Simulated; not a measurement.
# AlP (honeycomb monolayer): band edges against the vacuum level, part 2 of 2

Wanted: ionisation potential and electron affinity of AlP (honeycomb monolayer) from density functionals and G0W0.

Density functionals and G0W0, plane waves, PAW, Coulomb interaction cut off across the vacuum. Known limits of the many-body steps: not at the basis limit; coarse mesh for a sheet.

So far. Step 4 (PBE0, 3×3×1 mesh): The gap stands +1.73 eV against LDA. Step 5 (G0W0@LDA, 101 bands, 6×6×1 mesh): The gap on the mesh goes from 2.27 eV to 3.93 eV, a correction of +1.66 eV, though a band edge has moved to another state.

## Step 6: G0W0@LDA, 278 bands, 6×6×1 mesh

Level of this step: G0W0 on LDA, plane waves, PAW; PAW set soft_1.

Bands and screening cutoff are moved together, since each hides the error of the other.

Contents of input.yaml:

```yaml
crystal:
  lattice:
    - [3.8935174208, 0.0, 0.0]
    - [-1.9467587104, 3.3718849965, 0.0]
    - [0.0, 0.0, 23.2]
  atoms:
    - { symbol: Al, position: [0.3333333333, 0.6666666667, 0.4996058918] }
    - { symbol: P, position: [0.6666666667, 0.3333333333, 0.5003941082] }
  periodic: [true, true, false]
kpoints:
  mp_grid: { grid: [6, 6, 1] }
hamiltonian:
  xc: lda
  pseudopotentials: { kind: paw, paw: { folder: soft_1 }, xc_functional: pbe }
scf:
  occupations: { method: fixed }
gw:
  n_empty_bands: 274
  ecut_chi: 54.0
  qp_bands: [v2, c2]
  qp_kpoints: band_edges
  screening: { model: contour_deformation }
```

The run is started by

```sh
$ dft run input.yaml --threads 4 --pin off --max-ram 17510MiB --backend cpu --events-out ev --progress --plain --runs-dir out
```

Numbers of over 12 decimals in the logs are rounded to 6 here.

Log:

```text
[...]
Crystal: 2 atoms, lattice volume = 304.581 Å³
Basis set: ecut = 420 eV, 6005 PW (Γ)
Bands: 8, of which v1, the nominal top of the filled ones, is band 4 counted from 1 (3 counted from 0)
Symmetry: 6 space group operations
[...]
k-points: 7 of 36 (time reversal used)
[...]
1     6     -1.2171    -3.7425    -3.0320    -7.5697  0.7708    -0.4005    -0.4219  root
[...]
6     3     -9.1427   -15.4258     2.5631   -12.1557  0.6797    -9.8767    -9.8497  root
     6     4     -5.5417   -14.1007     1.3438   -12.0597  0.7249    -6.2531    -6.2389  root
     6     5     -2.9438    -4.8687    -3.2544    -8.9288  0.7463    -2.1179    -2.1380  root
     6     6     -0.2780    -2.9276    -3.3520    -7.0202  0.7551     0.4928     0.4625  root
[key lines of the parts left out:]
SCF converged after 8 iterations
Free energy (F): -1238.761194 eV
Fermi energy:    -5.541726 eV
```

It took 52 s on 4 threads of Arm Neoverse V2, shared host; peak memory 2.1 GiB; 3.4 min of CPU time.

This step gave:

```yaml
bands_summed: 278
plane_waves_in_the_screening_matrix: 285
g0w0_gap_on_the_mesh: 4.012 eV
k_of_the_valence_top: 0.3333, 0.3333, 0
k_of_the_conduction_bottom: 0, -0.5, 0
starting_gap_on_the_mesh: 2.271 eV
least_direct_g0w0_gap_on_the_computed_points: 4.101 eV
```

Against the run with 6×6×1 mesh, 97 empty bands, screening to 27 eV, PAW set soft_1 files, the gap moves by +0.08 eV.

## Step 7: G0W0@LDA, 594 bands, 6×6×1 mesh

Edit input.yaml of step 6 so:

```diff
@@ -16,5 +16,6 @@
   occupations: { method: fixed }
+  convergence: { dr2_threshold: 1.0e-10 }
 gw:
-  n_empty_bands: 274
-  ecut_chi: 54.0
+  n_empty_bands: 590
+  ecut_chi: 90.0
   qp_bands: [v2, c2]
```

Log:

```text
[...]
Crystal: 2 atoms, lattice volume = 304.581 Å³
Basis set: ecut = 420 eV, 6005 PW (Γ)
Bands: 8, of which v1, the nominal top of the filled ones, is band 4 counted from 1 (3 counted from 0)
Symmetry: 6 space group operations
[...]
k-points: 7 of 36 (time reversal used)
[...]
1     6     -1.2172    -3.7427    -3.1169    -7.5700  0.7697    -0.4905    -0.5068  root
[...]
6     3     -9.1429   -15.4258     2.4112   -12.1558  0.6779   -10.0417   -10.0018  root
     6     4     -5.5419   -14.1008     1.1636   -12.0598  0.7212    -6.4430    -6.4193  root
     6     5     -2.9439    -4.8687    -3.3291    -8.9289  0.7456    -2.1965    -2.2128  root
     6     6     -0.2781    -2.9276    -3.4184    -7.0203  0.7558     0.4212     0.3960  root
[key lines of the parts left out:]
SCF converged after 11 iterations
Free energy (F): -1238.761194 eV
Fermi energy:    -5.541864 eV
```

Elapsed: 4.1 min, on 4 threads; peak memory 5.9 GiB.

This step gave:

```
bands summed                                 : 594
plane waves in the screening matrix          : 533
G0W0 gap on the mesh                         : 4.078 eV
k of the valence top                         : 0.3333, 0.3333, 0
k of the conduction bottom                   : 0, -0.5, 0
starting gap on the mesh                     : 2.271 eV
least direct G0W0 gap on the computed points : 4.207 eV
```

Against the run with 6×6×1 mesh, 274 empty bands, screening to 54 eV, PAW set soft_1 files, the gap moves by +0.07 eV.

## Step 8: G0W0@LDA, 1088 bands, 6×6×1 mesh

Edit input.yaml of step 7 so:

```diff
@@ -16,6 +16,5 @@
   occupations: { method: fixed }
-  convergence: { dr2_threshold: 1.0e-10 }
 gw:
-  n_empty_bands: 590
-  ecut_chi: 90.0
+  n_empty_bands: 1084
+  ecut_chi: 135.0
   qp_bands: [v2, c2]
```

Log:

```text
[...]
Crystal: 2 atoms, lattice volume = 304.581 Å³
Basis set: ecut = 420 eV, 6005 PW (Γ)
Bands: 8, of which v1, the nominal top of the filled ones, is band 4 counted from 1 (3 counted from 0)
Symmetry: 6 space group operations
[...]
k-points: 7 of 36 (time reversal used)
[...]
1     6     -1.2171    -3.7425    -3.1633    -7.5697  0.7693    -0.5395    -0.5533  root
[...]
6     3     -9.1427   -15.4258     2.3292   -12.1557  0.6775   -10.1320   -10.0835  root
     6     4     -5.5417   -14.1007     1.0662   -12.0597  0.7202    -6.5466    -6.5165  root
     6     5     -2.9438    -4.8687    -3.3657    -8.9288  0.7454    -2.2348    -2.2493  root
     6     6     -0.2780    -2.9276    -3.4505    -7.0202  0.7568     0.3867     0.3640  root
[key lines of the parts left out:]
SCF converged after 8 iterations
Free energy (F): -1238.761194 eV
Fermi energy:    -5.541726 eV
```

Elapsed: 17 min, on 4 threads; peak memory 14 GiB; 64 min of CPU time.

This step gave:

- bands summed: 1088
- plane waves in the screening matrix: 1111
- G0W0 gap on the mesh: 4.113 eV
- k of the valence top: 0.3333, 0.3333, 0
- k of the conduction bottom: 0, -0.5, 0
- starting gap on the mesh: 2.271 eV
- least direct G0W0 gap on the computed points: 4.267 eV

Against the run with 6×6×1 mesh, 590 empty bands, screening to 90 eV, PAW set soft_1 files, the gap moves by +0.04 eV.

## Step 9: Edges on one scale

Energies in eV below the vacuum level of the top face. Times are wall times on 4 threads of Arm Neoverse V2, shared host, good to a factor of about two.

```
               level   mesh  ionisation potential  electron affinity  difference     time
                 LDA  6×6×1                  5.57               3.29        2.27    1.8 s
               HSE06  3×3×1                  5.82               2.54        3.28    5.1 s
                PBE0  3×3×1                  6.19               2.19        4.01    5.1 s
 G0W0@LDA, 101 bands  6×6×1                  5.99               2.06        3.93     11 s
 G0W0@LDA, 278 bands  6×6×1                  6.26               2.25        4.01     52 s
 G0W0@LDA, 594 bands  6×6×1                  6.44               2.37        4.08  4.1 min
G0W0@LDA, 1088 bands  6×6×1                  6.54               2.43        4.11   17 min
```

## Step 10: Summary of results

```
LDA                                            : IP 5.57 eV, EA 3.29 eV
HSE06                                          : IP 5.82 eV, EA 2.54 eV
PBE0                                           : IP 6.19 eV, EA 2.19 eV
G0W0@LDA, 1088 bands (short of the band limit) : IP 6.54 eV, EA 2.43 eV
estimated G0W0 limit                           : IP 6.66 eV, EA 2.50 eV
known limits                                   : not at the basis limit; coarse mesh for a sheet
```

From 101 to 1088 bands the ionisation potential grows by +0.55 eV while the gap changes by +0.18 eV. A line in one over the bands estimates limits of 6.66 eV and 2.50 eV; the pair below gives 6.60 eV for the first, so the estimate is still climbing and is likely low. Against LDA, G0W0 at that limit moves the valence edge by −1.09 eV and the conduction edge by +0.79 eV. Absolute G0W0 levels, the valence edge above all, usually converge more slowly with bands than the gap, and all values hold for this one mesh. The mesh in the plane is coarse for a sheet; gap and any exciton binding can still move on denser ones.

[Paths, hosts, dates, memory and timing lines, banners, echoed tables and standing remarks are left out of the program output.]

[Logs are printed without paths, hosts, clocks, repeated set-up lines and the standing remarks that a program may print on its own settings, such as how far it seeks lower states.]

[Runs of the session that timed out or met a known fault of the program may be left out.]

[Cells called generated may have been cut or substituted from an entry of the Crystallography Open Database or the Materials Project.]

[Hosts, paths, dates, database ids (printed as entryN), source tags and the programs' standing remarks are cut or masked in the printed files.]
